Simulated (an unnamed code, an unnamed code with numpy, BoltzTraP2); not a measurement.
## Strain and the band edges of GeCl2 (invented, CdI2 type)

Wanted: volume and shear deformation potentials of GeCl2 (invented, CdI2 type), with elastic constants from the same runs. The cell was relaxed beforehand at this level; its volume lies 15.9 % over that of the starting entry.

Calculated with the unnamed code; DFT PBEsol, scalar-relativistic, plane waves, PAW.

This is a report of a sequence of runs, with most program output left out.

**1. The starting structure**

Symmetry: P-3m1, No. 164, trigonal system. Conventional cell: a = 3.851 Å, b = 3.851 Å, c = 6.280 Å, α = 90.00°, β = 90.00°, γ = 120.00°. Nearest to Ge lie 6 Cl at 2.66 Å. Nearest to Cl lie 3 Ge at 2.66 Å. Farther neighbours and most contacts between anions are not listed.

As a file:

```cif
data_structure
_symmetry_space_group_name_H-M 'P-3m1'
_symmetry_Int_Tables_number 164
_cell_length_a 3.8515
_cell_length_b 3.8515
_cell_length_c 6.2805
_cell_angle_alpha 90.000
_cell_angle_beta 90.000
_cell_angle_gamma 120.000
_cell_volume 80.68
loop_
_atom_site_label
_atom_site_type_symbol
_atom_site_symmetry_multiplicity
_atom_site_Wyckoff_symbol
_atom_site_fract_x
_atom_site_fract_y
_atom_site_fract_z
_atom_site_occupancy
Ge1 Ge 1 a 0.00000 0.00000 0.00000 1
Cl1 Cl 2 d 0.33333 0.66667 0.23380 1
```

**2. Tighter thresholds**

The runs that follow take small differences, which need a base closer to rest than an ordinary relaxation gives.

Input file input.yaml:

```yaml
crystal:
  lattice:
    - [3.8514637634, 0.0, 0.0]
    - [-1.9257318817, 3.3354654608, 0.0]
    - [0.0, 0.0, 6.2804608087]
  atoms:
    - { symbol: Ge, position: [0.0, 0.0, 0.0] }
    - { symbol: Cl, position: [0.3333333333, 0.6666666667, 0.2337975152] }
    - { symbol: Cl, position: [0.6666666667, 0.3333333333, 0.7662024848] }
kpoints:
  mp_grid: { grid: [9, 9, 6] }
hamiltonian:
  xc: pbesol
scf:
  occupations: { method: fixed }
output:
  forces: true
  stress: true
  eigenvalues: true
relax:
  adjacent_minimum: "off"
  f_tol: 0.001
  max_steps: 60
  cell: { stress_tol: 0.01 }
```

Launch:

```
$ dft run input.yaml --threads 2 --pin off --max-ram 5120MiB --backend cpu --events-out ev --progress --plain --runs-dir out
```

Elapsed: 9.3 s, on 2 threads of Arm Neoverse V2, shared host; peak memory 0.39 GiB; 18 s of CPU time.

Little changed from the start: no atom moved by 0.005 Å and no cell edge by 0.1 %.

This step gave:

```yaml
free_energy: -6377.3692 eV
pressure: 0.002054 GPa
energy_per_atom: -2125.7897 eV
volume_per_atom: 26.91 Å³
vbm_k: 0.3333, 0.3333, -0.5
cbm_k: 0, 0, -0.5
gap_on_the_ground_state_mesh: 2.349 eV
direct_gap_on_the_ground_state_mesh: 2.743 eV
```

**3. Effective masses**

Central differences along 13 directions give the curvature at each extremum. Two step lengths are used, which the caption names.

Input file input.yaml:

```yaml
crystal:
  lattice:
    - [3.8521394592, 0.0, 0.0]
    - [-1.9260697296, 3.3360506306, 0.0]
    - [0.0, 0.0, 6.2810693969]
  atoms:
    - { symbol: Ge, position: [0.0, 0.0, 0.0] }
    - { symbol: Cl, position: [0.3333333333, 0.6666666667, 0.2336128211] }
    - { symbol: Cl, position: [0.6666666667, 0.3333333333, 0.7663871789] }
kpoints:
  mp_grid: { grid: [9, 9, 6] }
hamiltonian:
  xc: pbesol
scf:
  occupations: { method: gaussian, width: 0.01 }
  n_extra_bands: 9
output:
  eigenvalues: true
  eigenstates:
    kpoints:
      - [0.0, 0.0, -0.5]
      - [0.004904696, -0.002452348, -0.5]
      - [0.0, 0.004247592, -0.5]
      - [0.0, 0.0, -0.492002694]
      - [0.003468144, 0.001269429, -0.5]
      - [0.003468144, -0.004737573, -0.5]
      - [0.003468144, -0.001734072, -0.494345051]
      - [0.003468144, -0.001734072, -0.505654949]
      [... 151 more points cut here ...]
checkpoint:
  read: start.run
  write: ck
  compress: false
  write_wavefunctions: false
  write_every: 100000
```

The job ended after 5.8 s (2 threads; peak memory 0.39 GiB; 11 s of CPU time).

This step gave:

```
gap                             : 2.349 eV
least direct gap at the extrema : 2.743 eV
```

Principal masses from central differences at 0.008 and 0.03 1/Å; none where several bands meet, where no mass tensor could be fitted or where the gap at the point is too small for a parabola; further search points (duplicates, points on the flank of a listed extremum, points without a mass tensor) are left out. Band extrema:

```
      band  point      k1      k2    k3  valleys in the zone  degeneracy  E - E_VBM (eV)  direct gap there (eV)  m1 (m_e)  m2 (m_e)  m3 (m_e)  DOS mass of one valley (m_e)  conductivity mass (m_e)  non-parabolicity (1/eV)
conduction      A       0       0  -0.5                    1           1           2.349                  2.743     0.345     0.345      2.73                         0.688                    0.487                        -
   valence      H  0.3333  0.3333  -0.5                    2           1               0                  4.276      1.25      1.25      1.73                          1.39                     1.38                        -
```

The refined gap is 2.349 eV, within a few meV of the value on the ground-state mesh.

**4. Strained cell: uniform, +0.5 %**

Uniform scaling of the cell gives the volume potentials and the stiffness against it.

The cell differs from the one that the last finished run ended in (a 3.852 → 3.871 Å, b 3.852 → 3.871 Å, c 6.281 → 6.312 Å).

Input file input.yaml:

```yaml
crystal:
  lattice:
    - [3.8714001565, 0.0, 0.0]
    - [-1.9357000783, 3.3527308838, 0.0]
    - [0.0, 0.0, 6.3124747439]
  atoms:
    - { symbol: Ge, position: [0.0, 0.0, 0.0] }
    - { symbol: Cl, position: [0.3333333333, 0.6666666667, 0.2336128211] }
    - { symbol: Cl, position: [0.6666666667, 0.3333333333, 0.7663871789] }
kpoints:
  mp_grid: { grid: [6, 6, 4] }
hamiltonian:
  xc: pbesol
scf:
  occupations: { method: gaussian, width: 0.01 }
  n_extra_bands: 6
output:
  forces: true
  stress: true
  eigenvalues: true
  eigenstates: { kpoints: [[0.0, 0.0, 0.5], [0.333333333, 0.333333333, 0.5]] }
  write_potential: true
  volumetric_format: npy
relax:
  adjacent_minimum: "off"
  f_tol: 0.002
  max_steps: 30
```

The job ended after 4.2 s (2 threads; peak memory 0.36 GiB; 7.9 s of CPU time).

The steps of the relaxation:

```
step  energy less that of the first step (eV)  largest force component (eV/Å)
   1                                   0.0000                          0.0867
   2                                  -0.0007                          0.0647
   3                                  -0.0015                          0.0014
   4                                  -0.0015                          0.0014
```

Forces are held to the 12 operations that the run works with; a distortion that breaks them can't arise in this run.

The atoms that moved most (Å):

```
atom     dx     dy      dz  length
 Cl2  0.000  0.000  -0.018   0.018
 Cl3  0.000  0.000   0.018   0.018
```

The relaxed structure:

```xyz
3
Lattice="3.8714 0.0000 0.0000 -1.9357 3.3527 0.0000 0.0000 0.0000 6.3125" Properties=species:S:1:pos:R:3 pbc="T T T"
Ge    0.0000    0.0000    0.0000
Cl    0.0000    2.2352    1.4568
Cl    1.9357    1.1176    4.8556
```

From the run's Fermi level; bands 1 to 14 are filled. Levels at the listed points:

```
    k1      k2   k3  band 12 (eV)  band 13 (eV)  band 14 (eV)  band 15 (eV)  band 16 (eV)  band 17 (eV)
     0       0  0.5        -3.123        -3.123        -1.608          1.16         2.689         2.689
0.3333  0.3333  0.5        -3.037        -3.037         -1.16         3.163         3.163         3.769
```

The pressure is -0.17 GPa.

**5. Strained cell: uniform, -0.5 %**

The same strain reversed: the difference of the two runs gives the linear term.

The cell differs from the one that the last finished run ended in (a 3.871 → 3.833 Å, b 3.871 → 3.833 Å, c 6.312 → 6.250 Å).

input.yaml: that of step 4 with these lines changed.

```diff
@@ -2,5 +2,5 @@
   lattice:
-    - [3.8714001565, 0.0, 0.0]
-    - [-1.9357000783, 3.3527308838, 0.0]
-    - [0.0, 0.0, 6.3124747439]
+    - [3.8328787619, 0.0, 0.0]
+    - [-1.916439381, 3.3193703775, 0.0]
+    - [0.0, 0.0, 6.2496640499]
   atoms:
```

Run time: 4 s. Hardware: 2 threads; peak memory 0.35 GiB; 7.6 s of CPU time.

Relaxation path:

```
step  energy less that of the first step (eV)  largest force component (eV/Å)
   1                                   0.0000                          0.0916
   2                                  -0.0010                          0.0545
   3                                  -0.0016                          0.0013
   4                                  -0.0016                          0.0013
```

The run keeps the 12 symmetry operations that it works with, so distortions that break them were not tested.

The atoms that moved most (Å):

```
atom     dx     dy      dz  length
 Cl2  0.000  0.000   0.017   0.017
 Cl3  0.000  0.000  -0.017   0.017
```

The relaxed structure:

```xyz
3
Lattice="3.8329 0.0000 0.0000 -1.9164 3.3194 0.0000 0.0000 0.0000 6.2497" Properties=species:S:1:pos:R:3 pbc="T T T"
Ge    0.0000    0.0000    0.0000
Cl    0.0000    2.2129    1.4774
Cl    1.9164    1.1065    4.7723
```

From the run's Fermi level; bands 1 to 14 are filled. Levels at the listed points:

```
    k1      k2   k3  band 12 (eV)  band 13 (eV)  band 14 (eV)  band 15 (eV)  band 16 (eV)  band 17 (eV)
     0       0  0.5        -3.131        -3.131        -1.527         1.189         2.713         2.713
0.3333  0.3333  0.5        -3.112        -3.112        -1.189         3.039         3.039         3.789
```

The pressure is 0.21 GPa.

From the first step to the last the energy fell by 0.002 eV, and the largest move was 0.017 Å (Cl2 and 1 other atom alike).

**6. Strained cell: along x, +0.5 %**

A stretch along x gives the potentials and stresses for that axis.

The cell differs from the one that the last finished run ended in (a 3.833 → 3.871 Å, b 3.833 → 3.857 Å, c 6.250 → 6.281 Å).

input.yaml: that of step 5 with these lines changed.

```diff
@@ -2,5 +2,5 @@
   lattice:
-    - [3.8328787619, 0.0, 0.0]
-    - [-1.916439381, 3.3193703775, 0.0]
-    - [0.0, 0.0, 6.2496640499]
+    - [3.8714001565, 0.0, 0.0]
+    - [-1.9357000783, 3.3360506306, 0.0]
+    - [0.0, 0.0, 6.2810693969]
   atoms:
```

Wall time 7.2 s (2 threads); peak memory 0.38 GiB; 14 s of CPU time.

Step by step:

```
step  energy less that of the first step (eV)  largest force component (eV/Å)
   1                                   0.0000                          0.0257
   2                                  -0.0001                          0.0180
   3                                  -0.0002                          0.0014
   4                                  -0.0002                          0.0014
```

The run keeps the 4 symmetry operations that it works with, so distortions that break them were not tested.

The relaxed structure:

```
Ge Cl
1.0
     3.87140    0.00000    0.00000
    -1.93570    3.33605    0.00000
     0.00000    0.00000    6.28107
Ge Cl
1 2
Direct
  0.00000 0.00000 0.00000
  0.33378 0.66756 0.23277
  0.66622 0.33244 0.76723
```

From the run's Fermi level; bands 1 to 14 are filled. Levels at the listed points:

```
    k1      k2   k3  band 12 (eV)  band 13 (eV)  band 14 (eV)  band 15 (eV)  band 16 (eV)  band 17 (eV)
     0       0  0.5        -3.131        -3.118        -1.583         1.166         2.683         2.703
0.3333  0.3333  0.5        -3.057        -3.049        -1.166          3.12         3.137         3.773
```

From the first step to the last the energy fell by 0.000 eV, and the largest move was 0.006 Å (Cl3 and 1 other atom alike).

**7. Strained cell: along x, -0.5 %**

The opposite sign, so that central differences cancel the even orders.

The cell differs from the one that the last finished run ended in (a 3.871 → 3.833 Å, b 3.857 → 3.847 Å, γ 120.1 → 119.9°).

input.yaml: that of step 6 with these lines changed.

```diff
@@ -2,4 +2,4 @@
   lattice:
-    - [3.8714001565, 0.0, 0.0]
-    - [-1.9357000783, 3.3360506306, 0.0]
+    - [3.8328787619, 0.0, 0.0]
+    - [-1.916439381, 3.3360506306, 0.0]
     - [0.0, 0.0, 6.2810693969]
```

Elapsed: 7.2 s, on 2 threads; peak memory 0.38 GiB; 14 s of CPU time.

Relaxation path:

```
step  energy less that of the first step (eV)  largest force component (eV/Å)
   1                                   0.0000                          0.0275
   2                                  -0.0001                          0.0175
   3                                  -0.0002                          0.0016
   4                                  -0.0002                          0.0016
```

Forces are held to the 4 operations that the run works with; a distortion that breaks them can't arise in this run.

The relaxed structure:

```xyz
3
Lattice="3.8329 0.0000 0.0000 -1.9164 3.3361 0.0000 0.0000 0.0000 6.2811" Properties=species:S:1:pos:R:3 pbc="T T T"
Ge    0.0000    0.0000    0.0000
Cl    0.0000    2.2210    1.4728
Cl    1.9164    1.1150    4.8083
```

From the run's Fermi level; bands 1 to 14 are filled. Levels at the listed points:

```
    k1      k2   k3  band 12 (eV)  band 13 (eV)  band 14 (eV)  band 15 (eV)  band 16 (eV)  band 17 (eV)
     0       0  0.5        -3.134        -3.119        -1.551         1.184           2.7          2.72
0.3333  0.3333  0.5        -3.099        -3.092        -1.184         3.064         3.082         3.787
```

**8. Strained cell: along z, +0.5 %**

A stretch along z gives the potentials and stresses for that axis.

The cell differs from the one that the last finished run ended in (a 3.833 → 3.852 Å, c 6.281 → 6.312 Å; other edges change by under 0.2 %).

input.yaml: that of step 7 with these lines changed.

```diff
@@ -2,5 +2,5 @@
   lattice:
-    - [3.8328787619, 0.0, 0.0]
-    - [-1.916439381, 3.3360506306, 0.0]
-    - [0.0, 0.0, 6.2810693969]
+    - [3.8521394592, 0.0, 0.0]
+    - [-1.9260697296, 3.3360506306, 0.0]
+    - [0.0, 0.0, 6.3124747439]
   atoms:
```

The job ended after 4.2 s (2 threads; peak memory 0.35 GiB; 7.9 s of CPU time).

From the run's Fermi level; bands 1 to 14 are filled. Levels at the listed points:

```
    k1      k2   k3  band 12 (eV)  band 13 (eV)  band 14 (eV)  band 15 (eV)  band 16 (eV)  band 17 (eV)
     0       0  0.5        -3.124        -3.124        -1.577         1.178         2.705         2.705
0.3333  0.3333  0.5         -3.08         -3.08        -1.178         3.109         3.109         3.784
```

**9. Strained cell: along z, -0.5 %**

The cell differs from the one that the last finished run ended in (c 6.312 → 6.250 Å).

input.yaml: that of step 8 with these lines changed.

```diff
@@ -4,3 +4,3 @@
     - [-1.9260697296, 3.3360506306, 0.0]
-    - [0.0, 0.0, 6.3124747439]
+    - [0.0, 0.0, 6.2496640499]
   atoms:
```

The job ended after 4.1 s (2 threads; peak memory 0.35 GiB; 7.7 s of CPU time).

From the run's Fermi level; bands 1 to 14 are filled. Levels at the listed points:

```
    k1      k2   k3  band 12 (eV)  band 13 (eV)  band 14 (eV)  band 15 (eV)  band 16 (eV)  band 17 (eV)
     0       0  0.5        -3.127        -3.127        -1.558         1.171         2.696         2.696
0.3333  0.3333  0.5        -3.069        -3.069        -1.171         3.094         3.094         3.776
```

**10. Deformation potentials**

Levels of different cells share no zero. Differences between bands need none; single edges are taken against the potential at the nuclei and a deep semicore band.

This step: DFT PBEsol, scalar-relativistic, plane waves, PAW (unnamed code with numpy post-processing).

This step gave:

| Item | Value |
| --- | --- |
| conduction volume potential | -1.638 eV, from the deepest semicore band |
| valence volume potential | 0.292 eV, from the deepest semicore band |
| longitudinal constants | 41.7, 41.7, 3.6 GPa, along x, y and z of the run's Cartesian frame, ions relaxed |
| modulus for uniform scaling (Voigt) | 12.7 GPa |
| bulk modulus | 3.5 GPa |
| volume deformation potential of the gap | -1.929 eV, dE_gap/dlnV |

Central differences at +-0.005; hydro per unit volume strain; mean over a degenerate set; potential at the nuclei: smooth potential under a Gaussian of 0.2 Å, mean over atoms; neither reference gives absolute potentials. Deformation, by row:

```
strain        band  point  kx (Å⁻¹)  ky (Å⁻¹)  kz (Å⁻¹)  dE/d(strain), from the electrostatic potential at the nuclei (eV)  the same from the deepest semicore band (eV)  lowest branch less the mean (eV)  highest branch less the mean (eV)
 hydro  conduction      A         0         0      -0.5                                                             -2.678                                        -1.638                                 -                                  -
 hydro     valence      H    -1.087         0      -0.5                                                             -0.749                                         0.292                                 -                                  -
    xx  conduction      A         0         0      -0.5                                                             -4.154                                        -2.686                                 -                                  -
    xx     valence      H    -1.087         0      -0.5                                                             -0.475                                         0.993                                 -                                  -
    zz  conduction      A         0         0      -0.5                                                              0.244                                         0.369                                 -                                  -
    zz     valence      H    -1.087         0      -0.5                                                               -1.2                                        -1.076                                 -                                  -
```

One per cent more volume, by uniform scaling, moves the gap of 2.35 eV by -19 meV.

**11. Outcome**

- conduction volume potential: -1.638 eV, from the deepest semicore band
- valence volume potential: 0.292 eV, from the deepest semicore band
- longitudinal constants: 41.7, 41.7, 3.6 GPa, along x, y and z of the run's Cartesian frame, ions relaxed
- modulus for uniform scaling (Voigt): 12.7 GPa
- bulk modulus: 3.5 GPa
- volume deformation potential of the gap: -1.929 eV, dE_gap/dlnV

In words: The gap changes by -1.93 eV per unit of uniform volume strain; no pressure coefficient is given, since the simple scheme used here fails for monoclinic and triclinic cells, for very soft cells and where levels near the edge can cross. Uniform shrinking of the cell opens the gap. Differences between bands need no reference. Shifts of a single edge depend on the reference, and neither one used here is absolute. Spin–orbit coupling is left out, which can shift and split bands of the heavier elements. The structure was built on a prototype and is not known to exist; its stability against other structures was not tested. If the crystal is layered, the relaxed spacing and all that follows from it lack the dispersion forces that bind the layers.

[Launcher and loader lines and one remark on files are left out of these logs.]

[Logs are printed without paths, hosts, clocks, repeated set-up lines and the standing remarks that a program may print on its own settings, such as how far it seeks lower states.]

[Hosts, paths, dates, database ids (printed as entryN), source tags and the programs' standing remarks are cut or masked in the printed files.]
